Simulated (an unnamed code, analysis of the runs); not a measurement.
# Scatterers in a linear Zr chain, part 3 of 3

Wanted: T(E), conductance and thermopower of the chain with each of a few defects.

unnamed code; DFT PBE, plane waves, PAW; relaxation of a chain's period (the session's first sound run).

So far, conductance of the junction (G₀): step 5 (transmission, 13 atoms, defect S placed at the side, bridge site) 0.482; step 7 (transmission between the leads, 12 atoms, defect abrupt collinear domain wall) 4.00; step 10 (transmission between the leads, 12 atoms, defect one Zr replaced by As) 1.73.

### 11. Conductance and thermopower from T(E), 12 atoms

This step: Landauer integrals over the computed T(E), interpolated linearly between its energies (analysis of the runs above).

This step gave:

* conductance at 300 K, interpolated from T(E): 1.726 G₀
* thermopower at 300 K: 0.7465 μV/K
* Lorenz number over L0: 0.9999
* spin polarisation of the transmission: 1.869 %

T(E) held rigid; rough near sharp steps of T(E). Table of conductance at 300 K by shift of the leads' level:

| shift of the leads' level (eV) | conductance at 300 K (G₀) |
| --- | --- |
| -1.65 | 0.557 |
| -1.55 | 0.730 |
| -1.40 | 1.88 |
| -1.30 | 2.18 |
| -1.20 | 2.17 |
| -1.10 | 2.18 |
| -0.95 | 2.46 |
| -0.85 | 2.38 |
| -0.75 | 2.30 |
| -0.65 | 2.17 |
| -0.50 | 1.97 |
| -0.40 | 1.87 |
| -0.30 | 1.81 |
| -0.15 | 1.76 |
| -0.05 | 1.73 |
| 0.05 | 1.72 |
| 0.15 | 1.70 |
| 0.30 | 1.65 |
| 0.40 | 1.63 |
| 0.50 | 1.54 |
| 0.65 | 1.38 |
| 0.75 | 1.29 |
| 0.85 | 1.19 |
| 0.95 | 1.10 |
| 1.10 | 0.963 |
| 1.20 | 0.877 |
| 1.30 | 0.806 |
| 1.40 | 0.764 |
| 1.55 | 0.624 |
| 1.65 | 0.705 |

T(E) held rigid; rough near sharp steps of T(E). Table of thermopower at 300 K by shift of the leads' level:

shift of the leads' level (eV), thermopower at 300 K (μV/K) and a bar from the least value:
```
    -1.65      -25.4 ####
    -1.55      -29.8 
    -1.40      -29.0 #
    -1.30       -1.3 #######################
    -1.20        0.5 #########################
    -1.10       -4.2 #####################
    -0.95        2.2 ##########################
    -0.85        1.9 ##########################
    -0.75        3.4 ###########################
    -0.65        4.8 ############################
    -0.50        4.2 ############################
    -0.40        3.0 ###########################
    -0.30        1.7 ##########################
    -0.15        1.4 ##########################
    -0.05        0.9 #########################
     0.05        0.8 #########################
     0.15        1.1 #########################
     0.30        1.4 ##########################
     0.40        1.7 ##########################
     0.50        5.2 #############################
     0.65        5.3 #############################
     0.75        5.6 #############################
     0.85        5.8 #############################
     0.95        6.1 #############################
     1.10        6.7 ##############################
     1.20        6.8 ##############################
     1.30        5.1 #############################
     1.40        6.7 ##############################
     1.55        0.2 #########################
     1.65      -19.9 ########
```

The two levels move by half the bias each and T(E) is held rigid. Table of current from the zero-bias T(E) by bias:

| bias (V) | current from the zero-bias T(E) (μA) |
| --- | --- |
| 0.000 | 0 |
| 0.100 | 13.4 |
| 0.200 | 26.7 |
| 0.300 | 40.1 |
| 0.400 | 53.5 |
| 0.500 | 67.0 |
| 0.600 | 80.4 |
| 0.700 | 93.8 |
| 0.800 | 107 |
| 0.900 | 121 |
| 1.000 | 135 |
| 1.100 | 148 |
| 1.200 | 162 |
| 1.300 | 176 |
| 1.400 | 189 |
| 1.500 | 203 |
| 1.600 | 217 |
| 1.700 | 231 |
| 1.800 | 245 |
| 1.900 | 258 |
| 2.000 | 272 |

The thermopower is 0.747 μV/K. The Lorenz ratio is 1.00, where the Wiedemann-Franz law gives 1. Moving the level by up to 0.1 eV either way gives 0.75 to 1.1 μV/K.

### 12. The same system on other settings

This step: DFT PBE, plane waves, PAW; transmission of a junction in a chain; changed: output.transmission.leads = [[0, 6], [1, 12]], scf.max_iter = 100 (unnamed code).

System of this step: linear Zr chain, S placed at the side, bridge site. The cell holds 13 atoms: 12 Zr and 1 S. Cell: a = 7.500 Å, b = 7.500 Å, c = 30.462 Å, α = 90.0°, β = 90.0°, γ = 90.0°. Regions: held atoms, 7 atoms (7 Zr); free atoms, 6 atoms (5 Zr and 1 S). Vacuum lies along a and b. The structure's axis is c.

The input of the transmission run (S placed at the side, bridge site) is made doubtful on purpose. The ELF is not written this time.

The input, input.yaml:

```yaml
crystal:
  lattice:
    - [7.5, 0.0, 0.0]
    - [0.0, 7.5, 0.0]
    - [0.0, 0.0, 30.4623865615]
  atoms:
    - { symbol: Zr, position: [0.5, 0.5, 0.0], spin: 0.55 }
    - { symbol: Zr, position: [0.5, 0.5, 0.083333333], spin: 0.55 }
    - { symbol: Zr, position: [0.5, 0.5, 0.166666667], spin: 0.55 }
    - { symbol: Zr, position: [0.5, 0.5, 0.25], spin: 0.55 }
    - { symbol: Zr, position: [0.5, 0.5665014019, 0.3539133132] }
    - { symbol: Zr, position: [0.5, 0.7165083677, 0.4204518619], spin: -0.09 }
    - { symbol: Zr, position: [0.5, 0.4673529392, 0.4749024342], spin: -0.13 }
    - { symbol: Zr, position: [0.5, 0.2912741107, 0.556725732], spin: 0.09 }
    - { symbol: Zr, position: [0.5, 0.447989178, 0.6253774644], spin: 0.15 }
    - { symbol: Zr, position: [0.5, 0.5, 0.75], spin: 0.55 }
    - { symbol: Zr, position: [0.5, 0.5, 0.833333333], spin: 0.55 }
    - { symbol: Zr, position: [0.5, 0.5, 0.916666667], spin: 0.55 }
    - { symbol: S, position: [0.5, 0.6120208024, 0.5508756475] }
magnetization:
  spin_polarized: true
kpoints:
  mp_grid: { grid: [1, 1, 4] }
scf:
  occupations: { method: fermi_dirac, width: 0.05 }
  max_iter: 100
hamiltonian:
  xc: pbe
output:
  transmission:
    e_range: [-2, 2]
    de: 0.035
    kmesh: [1, 1]
    reduced_basis: true
    leads: [[0, 6], [1, 12]]
  dos: { projected: true, e_range: [-4, 3] }
  write_potential: true
  write_density: true
  volumetric_format: npy
```

On the command line:

```bash
> dft run input.yaml --threads 4 --pin off --max-ram 8192MiB --backend cpu --events-out ev --progress --plain --runs-dir out
```

It took 0.05 s on 4 threads of Arm Neoverse V2, shared host; peak memory 0.081 GiB.

The input was rejected at the start.

The program's message: “Error: inconsistent input (output.transmission.leads, crystal): the sites of the lead [0, 6] differ in their species, or no multiple of their step up to half the cell repeats the moments and Hubbard p …”

The change that led to it: output.transmission.leads = [[0, 6], [1, 12]].

### 13. Results

```
conductance of the perfect wire                                              : 4.97 G₀
conductance, S placed at the side, bridge site                               : 0.482 G₀
thermopower, S placed at the side, bridge site                               : -8.61 μV/K
spin polarisation of T at the Fermi level, S placed at the side, bridge site : 32.9 %
conductance, abrupt collinear domain wall                                    : 4.00 G₀
thermopower, abrupt collinear domain wall                                    : -0.324 μV/K
conductance, one Zr replaced by As                                           : 1.73 G₀
thermopower, one Zr replaced by As                                           : 0.747 μV/K
```

In words: The lowest conductance comes with S placed at the side, bridge site (0.482 G₀) and the highest with abrupt collinear domain wall (4.00 G₀). With S placed at the side, bridge site, 10 % of the conductance of that run's own lead (5.00 G₀) is left, so it blocks most of the current. With abrupt collinear domain wall, 80 % of the conductance of that run's own lead (4.98 G₀) is left. With one Zr replaced by As, 35 % of the conductance of that run's own lead (4.94 G₀) is left. Transport is coherent and elastic here: the atoms are frozen, so scattering by vibrations plays no part. With S placed at the side, bridge site several atoms of the wire itself moved far in the relaxation, so the changed stretch between the held leads may scatter as well as the defect. Adsorbates are named by the site where they were placed; the distances after each relaxation show where they ended. The free region is short: held atoms still bear up to 1.9 eV/Å after a relaxation, and in that cell it isn't centred on the defect. No search over magnetic orders was made; another may lie lower. In 2 runs the program finds the step of the lead's Hamiltonian too large, so longer leads may change the transmission. One term of the program's error estimate for a conductance, of a junction or of the perfect wire, reaches 34 % in this session. For the perfect chain only parallel moments were started; its antiparallel and spiral orders were not tested. The program marked the mesh across the current as unconverged: one point across may be too few, as where atoms come near their images or a face has no vacuum. The lead's cell of one atom keeps the chain straight and evenly spaced; a zigzag or dimerised form may lie lower.

[Logs are printed without paths, hosts, clocks, repeated set-up lines and the standing remarks that a program may print on its own settings, such as how far it seeks lower states.]

[Hosts, paths, dates, database ids (printed as entryN), source tags and the programs' standing remarks are cut or masked in the printed files.]
